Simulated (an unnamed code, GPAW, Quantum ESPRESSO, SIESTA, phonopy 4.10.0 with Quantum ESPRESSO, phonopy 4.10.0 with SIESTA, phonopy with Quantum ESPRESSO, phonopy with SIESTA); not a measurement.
## InH (P6_3/mmc): frozen phonons in the unit cell

Wanted: relaxed cell and Γ modes of InH (P6_3/mmc), from more than one program.

Main program and level: Quantum ESPRESSO 7.5; DFT LDA, scalar-relativistic, plane waves, JTH PAW pseudopotentials (first level).

This is a report of a sequence of runs, with most program output left out.

The structure was built from a prototype and need not be the compound's stable phase.

## (1) The starting structure

It takes space group P6_3/mmc (No. 194, hexagonal). The conventional cell has a = 4.302 Å, b = 4.302 Å, c = 6.210 Å, α = 90.00°, β = 90.00°, γ = 120.00°. Nearest to In lie 3 H at 2.48 Å. Nearest to H lie 3 In at 2.48 Å. Farther neighbours are not listed.

## (2) A first look

A cheap run with smearing and empty bands tells whether the crystal has a gap, which sets the smearing width and the k meshes later on.

This step: DFT LDA, scalar-relativistic, plane waves, PAW; PAW set soft_1 (unnamed code).

Input file input.yaml:

```yaml
crystal:
  lattice:
    - [4.30241, 0.0, 0.0]
    - [-2.15121, 3.726, 0.0]
    - [0.0, 0.0, 6.21]
  atoms:
    - { symbol: In, position: [0.333333, 0.666667, 0.25] }
    - { symbol: In, position: [0.666667, 0.333333, 0.75] }
    - { symbol: H, position: [0.666667, 0.333333, 0.25] }
    - { symbol: H, position: [0.333333, 0.666667, 0.75] }
kpoints:
  mp_grid: { grid: [6, 6, 4] }
hamiltonian:
  xc: lda
  pseudopotentials: { kind: paw, paw: { folder: soft_1 }, xc_functional: pbe }
scf:
  occupations: { method: gaussian, width: 0.1 }
output:
  forces: true
  stress: true
  eigenvalues: true
```

Command:

```
> dft run input.yaml --threads 4 --pin off --max-ram 9216MiB --backend cpu --events-out ev --progress --plain --runs-dir out
```

It took 0.81 s on 4 threads of Arm Neoverse V1, shared host; peak memory 0.33 GiB.

Worked out from the results:

- pressure: -5.797 GPa
- volume per atom: 24.89 Å³
- gap on the k-mesh: 0 eV

No gap opens on this mesh, so smearing is kept; the start stands at -5.8 GPa.

## (3) Relaxing the cell, Quantum ESPRESSO LDA

A level has its own equilibrium cell, which is sought here; levels that aren't relaxed below take the first one's cell. Plane waves with JTH PAW potentials: the basis doesn't move with the atoms and converges with the cutoff.

This step: DFT LDA, scalar-relativistic, plane waves, JTH PAW pseudopotentials (Quantum ESPRESSO 7.5).

Input file relax.py:

```python
import os
import numpy as np
from ase.io import read, write
from ase.calculators.espresso import Espresso, EspressoProfile
from ase.constraints import FixSymmetry
from ase.optimize import BFGS
from ase.filters import FrechetCellFilter

def calculator(label):
    return Espresso(profile=EspressoProfile(command='mpirun -n 4 pw.x -nk 4', pseudo_dir=os.path.abspath('pseudo')), directory=label,
                    pseudopotentials={'In': 'In.upf', 'H': 'H.upf'}, kpts=(12, 12, 8),
                    input_data=dict(ecutwfc=54.0, ecutrho=270.0, occupations='smearing', smearing='fd', degauss=0.00735, conv_thr=1e-10,
                                    mixing_beta=0.7, electron_maxstep=200, tprnfor=True, tstress=True, disk_io='none'))

atoms = read('POSCAR')
atoms.set_constraint(FixSymmetry(atoms, symprec=1e-3))
atoms.calc = calculator('relax')
opt = BFGS(FrechetCellFilter(atoms), trajectory='relax.traj')
if not opt.run(fmax=0.002, steps=80):
    raise RuntimeError('relaxation not converged')
print('cell', atoms.cell.cellpar().round(4), 'volume per atom', round(atoms.get_volume() / len(atoms), 4))
```

Input file POSCAR:

```
In H 
 1.0000000000000000
     4.3024100000000001    0.0000000000000000    0.0000000000000000
    -2.1512099999999998    3.7260000000000000    0.0000000000000000
     0.0000000000000000    0.0000000000000000    6.2100000000000000
 In  H  
   2   2
Direct
  0.3333330000000001  0.6666670000000001  0.2500000000000000
  0.6666670000000000  0.3333330000000000  0.7499999999999999
  0.6666670000000000  0.3333330000000000  0.2500000000000000
  0.3333330000000001  0.6666670000000001  0.7499999999999999
```

Command:

```
> python relax.py
```

Step by step:

```tsv
step	energy less that of the first step (eV)	volume (Å³)
1	0.0000	99.55
2	-0.0392	98.51
3	-0.5167	85.82
4	-0.8824	74.77
5	-1.0498	65.15
6	-1.0465	62.63
7	-1.0497	63.18
8	-1.0500	63.21
9	-1.0544	63.38
10	-1.0543	63.08
11	-1.0531	62.71
12	-1.0528	62.63
```

```tsv
cell as run	before	after	change
a (Å)	4.302	3.677	-14.5 %
b (Å)	4.302	3.677	-14.5 %
c (Å)	6.210	5.348	-13.9 %
volume (Å³/atom)	24.89	15.66	-37.1 %
```

The relaxed structure:

```
In H
1.0
     3.67707    0.00000    0.00000
    -1.83853    3.18443    0.00000
     0.00000    0.00000    5.34840
In H
2 2
Direct
  0.33333 0.66667 0.25000
  0.66667 0.33333 0.75000
  0.66667 0.33333 0.25000
  0.33333 0.66667 0.75000
```

Worked out from the results:

* volume per atom: 15.66 Å³

The cutoff is raised for this step, since the stress converges more slowly than the forces and a low one would shrink the cell.

## (4) Displaced cells, Quantum ESPRESSO LDA (own cell)

At the zone centre all cells move alike, so single atoms of the unit cell are moved, by 0.02 Å along the few directions that symmetry leaves unlike.

Input file forces.py:

```python
import os
import numpy as np
from ase.io import read, write
from ase.calculators.espresso import Espresso, EspressoProfile
from glob import glob

def calculator(label):
    return Espresso(profile=EspressoProfile(command='mpirun -n 4 pw.x -nk 4', pseudo_dir=os.path.abspath('pseudo')), directory=label,
                    pseudopotentials={'In': 'In.upf', 'H': 'H.upf'}, kpts=(12, 12, 8),
                    input_data=dict(ecutwfc=40.0, ecutrho=200.0, occupations='smearing', smearing='fd', degauss=0.00735, conv_thr=1e-10,
                                    mixing_beta=0.7, electron_maxstep=200, tprnfor=True, tstress=False, disk_io='none'))

forces = []
for name in sorted(glob('POSCAR-*')):
    atoms = read(name, format='vasp')
    atoms.calc = calculator(name.replace('POSCAR', 'disp'))
    forces.append(atoms.get_forces())
    print(name, 'energy', round(atoms.get_potential_energy(), 6), 'eV  largest force', round(float(abs(forces[-1]).max()), 5), 'eV/A', flush=True)
np.save('forces.npy', np.array(forces))
```

Input file POSCAR:

```
In H 
 1.0000000000000000
     3.6770668729714080    0.0000000000000000    0.0000000000000000
    -1.8385334114857044    3.1844333378412037    0.0000000000000000
     0.0000000000000000    0.0000000000000000    5.3483960000000010
 In  H  
   2   2
Direct
  0.3333333333333334  0.6666666666666666  0.2500000000000000
  0.6666666666666666  0.3333333333333333  0.7500000000000000
  0.6666666666666666  0.3333333333333333  0.2500000000000000
  0.3333333333333334  0.6666666666666666  0.7500000000000000
```

Input file displace.py:

```python
import phonopy
from phonopy.interface.calculator import read_crystal_structure, write_supercells_with_displacements

cell, info = read_crystal_structure('POSCAR', interface_mode='vasp')
ph = phonopy.Phonopy(cell, supercell_matrix=[1, 1, 1], primitive_matrix='P')
ph.generate_displacements(distance=0.02)
write_supercells_with_displacements('vasp', ph.supercell, ph.supercells_with_displacements)
ph.save('phonopy_disp.yaml')
print(len(ph.supercells_with_displacements), 'displaced supercells of', len(ph.supercell), 'atoms')
```

Command:

```
> python displace.py
> python forces.py
```

The largest force components lie between 0.024 and 0.036 eV/Å. The forces are taken at 40 Ry, well under the cutoff of the relaxation, so they carry a larger basis error.

## (5) Force constants by phonopy, Quantum ESPRESSO LDA (own cell)

Forces over shifts give the constants, symmetry fills in the rest, and the drift of the forces is removed so that the acoustic modes vanish at Γ.

Input file phonons.py:

```python
import numpy as np
import phonopy

ph = phonopy.load('phonopy_disp.yaml', produce_fc=False, is_nac=False)
f = np.load('forces.npy')
ph.forces = f - f.mean(axis=1, keepdims=True)
ph.produce_force_constants()
ph.symmetrize_force_constants()
ph.run_qpoints([[0, 0, 0]])
print('THz', np.round(ph.qpoints.frequencies[0], 3))
ph.set_irreps([0, 0, 0], degeneracy_tolerance=0.05)
ph.show_irreps()
```

Command:

```
> python phonons.py
```

Worked out from the results:

* highest optical zone-centre mode (no LO-TO term): 526.9 cm⁻¹
* lowest optical zone-centre mode: -857.2 cm⁻¹

No LO-TO term; unit eigenvectors of the mass-weighted matrix. Modes at Γ, with each element's share of the kinetic energy (negative means imaginary):

```tsv
mode	frequency (cm⁻¹)	In %	H %
1	-857.2	0	100
2	-243.4	1	99
3	-70.3	96	4
4	-70.3	96	4
5	0.0	99	1
6	0.0	99	1
7	0.0	99	1
8	107.5	100	0
9	509.6	4	96
10	509.6	4	96
11	526.9	1	99
12	526.9	1	99
```

Displacements in mode 1 (-857.2 cm⁻¹), the largest set to 1:
```
In1  0.00  0.00  0.00
In2  0.00  0.00  0.00
H3   0.00  0.00  1.00
H4   0.00  0.00 -1.00
```

Displacements in mode 4 (-70.3 cm⁻¹), the largest set to 1:
```
In1  0.00 -0.48  0.00
In2  0.00  0.48  0.00
H3   0.00 -1.00  0.00
H4   0.00  1.00  0.00
```

The lowest optical mode at Γ is imaginary, 857i cm⁻¹.

## (6) Forces on displaced atoms, SIESTA LDA DZP

Strictly confined atomic orbitals (DZP) keep the basis small; forces then carry an error of the basis and a ripple from the real-space grid.

This step: DFT LDA, numerical atomic orbitals (DZP), PseudoDojo norm-conserving pseudopotentials converted to PSML (SIESTA 5.4.2).

Input file forces.py:

```python
import os
import numpy as np
from ase.io import read, write
from ase.units import Rydberg
from ase.calculators.siesta import Siesta
from ase.calculators.siesta.parameters import Species
from glob import glob

def calculator(label):
    return Siesta(label='siesta', directory=label, command='mpirun -n 4 siesta < PREFIX.fdf > PREFIX.out', xc='PW92', basis_set='DZP',
                  energy_shift=0.02 * Rydberg, mesh_cutoff=800 * Rydberg, spin='non-polarized', pseudo_path=os.path.abspath('pseudo'), symlink_pseudos=True,
                  species=[Species(symbol=e, basis_set='DZP', pseudopotential=e + '.psml') for e in ['In', 'H']],
                  fdf_arguments={'kgrid.MonkhorstPack': ['15 0 0 0.0', '0 15 0 0.0', '0 0 8 0.0'], 'SCF.DM.Tolerance': 1e-6, 'MaxSCFIterations': 200, 'SCF.MustConverge': True,
                                 'ElectronicTemperature': '0.1 eV', 'SCF.Mixer.Weight': 0.2, 'SCF.Mixer.History': 8, 'Diag.ParallelOverK': True,
                                 'Grid.CellSampling': ['0.5 0.5 0.0', '0.5 0.0 0.5', '0.0 0.5 0.5']})

forces = []
for name in sorted(glob('POSCAR-*')):
    atoms = read(name, format='vasp')
    atoms.calc = calculator(name.replace('POSCAR', 'disp'))
    forces.append(atoms.get_forces())
    print(name, 'energy', round(atoms.get_potential_energy(), 6), 'eV  largest force', round(float(abs(forces[-1]).max()), 5), 'eV/A', flush=True)
np.save('forces.npy', np.array(forces))
```

POSCAR is that of step 4.

displace.py is that of step 4.

Command:

```
> python displace.py
> python forces.py
```

Worked out from the results:

* net force left over, by displaced cell: 2.40e-4, 9.20e-4 eV/Å

The largest force components lie between 0.022 and 0.049 eV/Å.

## (7) Force constants by phonopy, SIESTA LDA DZP

phonons.py is that of step 5.

Command:

```
> python phonons.py
```

Numbers from this step:

| Property | Result |
| --- | --- |
| highest optical zone-centre mode (no LO-TO term) | 503.5 cm⁻¹ |
| lowest optical zone-centre mode | -828.3 cm⁻¹ |

No LO-TO term; unit eigenvectors of the mass-weighted matrix. Modes at Γ, with each element's share of the kinetic energy (negative means imaginary):

```tsv
mode	frequency (cm⁻¹)	In %	H %
1	-828.3	0	100
2	-203.4	1	99
3	-73.0	95	5
4	-73.0	95	5
5	0.0	99	1
6	0.0	99	1
7	0.0	99	1
8	124.5	100	0
9	449.8	5	95
10	449.8	5	95
11	503.5	1	99
12	503.5	1	99
```

The highest optical mode goes from 527 cm⁻¹ in the first level to 504 cm⁻¹ in the same cell.

## (8) The two compared: Quantum ESPRESSO LDA JTH PAW 40 (own cell) and SIESTA LDA DZP

Modes are matched by rank at each shared wavevector, so modes of unlike symmetry can be paired where their order differs.

Numbers from this step:

```yaml
root_mean_square_difference: 34.92 cm⁻¹
largest_difference: 59.78 cm⁻¹
```

Mode numbers are those of the first run; the acoustic modes at Γ are left out. Frequencies side by side, by row:

```tsv
q (reciprocal lattice)	mode	Quantum ESPRESSO LDA JTH PAW 40 (own cell) (cm⁻¹)	SIESTA LDA DZP (cm⁻¹)
0 0 0	1	-857.2	-828.3
0 0 0	2	-243.4	-203.4
0 0 0	3	-70.28	-73.02
0 0 0	4	-70.28	-73.02
0 0 0	8	107.5	124.5
0 0 0	9	509.6	449.8
0 0 0	10	509.6	449.8
0 0 0	11	526.9	503.5
0 0 0	12	526.9	503.5
```

The largest difference on the solved modes is 59.8 cm⁻¹, 7.0 % of the first level's largest frequency in size, between 510 and 450 cm⁻¹ as paired by rank.

## (9) Forces on displaced atoms, GPAW LDA szp(dzp)

Atomic orbitals (szp(dzp)) on a grid make a smaller and less complete basis than plane waves.

This step: DFT LDA, scalar-relativistic, numerical atomic orbitals (szp(dzp)), GPAW PAW setups (GPAW 26.7.0).

Input file forces.py:

```python
import os
import numpy as np
from ase.io import read, write
from gpaw import GPAW, FermiDirac
from glob import glob
from ase.parallel import parprint, world

def calculator(label):
    return GPAW(mode='lcao', basis='szp(dzp)', h=0.14, xc='LDA', kpts={'size': (15, 15, 8), 'gamma': True},
                occupations=FermiDirac(0.1), convergence={'density': 1e-7}, maxiter=200, txt=label + '.txt')

forces = []
for name in sorted(glob('POSCAR-*')):
    atoms = read(name, format='vasp')
    atoms.calc = calculator(name.replace('POSCAR', 'disp'))
    forces.append(atoms.get_forces())
    parprint(name, 'energy', round(atoms.get_potential_energy(), 6), 'eV  largest force', round(float(abs(forces[-1]).max()), 5), 'eV/A', flush=True)
if world.rank == 0:
    np.save('forces.npy', np.array(forces))
```

POSCAR is that of step 6.

displace.py is that of step 6.

Command:

```
> python displace.py
> mpirun -n 4 gpaw python forces.py
```

The run was cut off at its time limit.

The time allotted to this level ran out, so this level gives no phonons.

## (10) The ladder

Results are set side by side.

Optical modes at the zone centre, no LO-TO term. Levels:

```tsv
level	volume (Å³/atom)	highest (cm⁻¹)	median (cm⁻¹)	lowest optical (cm⁻¹)	imaginary modes
Quantum ESPRESSO LDA JTH PAW 40 (own cell)	15.66	526.9	107.5	-857.2	4
SIESTA LDA DZP	15.66	503.5	124.5	-828.3	4
```

The highest mode spans 503.5 to 526.9 cm⁻¹ over the rows.

## (11) Outcome

```
space group after relaxation                                                : P6_3/mmc
highest and lowest optical mode, Quantum ESPRESSO LDA JTH PAW 40 (own cell) : 527 and -857 cm⁻¹
highest and lowest optical mode, SIESTA LDA DZP                             : 504 and -828 cm⁻¹
highest optical zone-centre mode (no LO-TO term) (first level)              : 526.9 cm⁻¹
```

In words: With Quantum ESPRESSO LDA the optical modes of InH at the zone centre run from 857i to 527 cm⁻¹, so the structure is a saddle point at this level. In the first level's cell, SIESTA LDA DZP misses Quantum ESPRESSO LDA JTH PAW 40 by 4.1 % of its largest frequency in size (root mean square). Imaginary modes count as negative numbers here; near zero a small change of the force constants moves a frequency far, so these shares overstate differences in soft modes and another measure could rank the levels otherwise. The levels ran on unlike k meshes (12×12×8 and 15×15×8), which enters the differences in a metal. Where modes are paired by rank, a crossing of modes can hide larger changes than these shares show. No phonons were obtained from GPAW LDA szp(dzp). Every level has imaginary modes at the zone centre, so this structure is a saddle point. These are harmonic frequencies at zero temperature: anharmonic shifts and linewidths and thermal expansion are left out. In a metal the frequencies hang on the k mesh and the smearing, most of all near Kohn anomalies. The unnamed code's run uses PAW files made for PBE under another functional. The structure is a hypothetical one, built on a prototype. The electrons are smeared by 0.1 eV in the forces, which acts like an electron temperature; in a metal or semimetal, modes can move by several per cent with it and with the k mesh.

[Host names and launcher messages were left out of these logs when they were recorded.]

[Logs are printed without paths, hosts, clocks, repeated set-up lines and the standing remarks that a program may print on its own settings, such as how far it seeks lower states.]

[Hosts, paths, dates, database ids (printed as entryN), source tags and the programs' standing remarks are cut or masked in the printed files.]
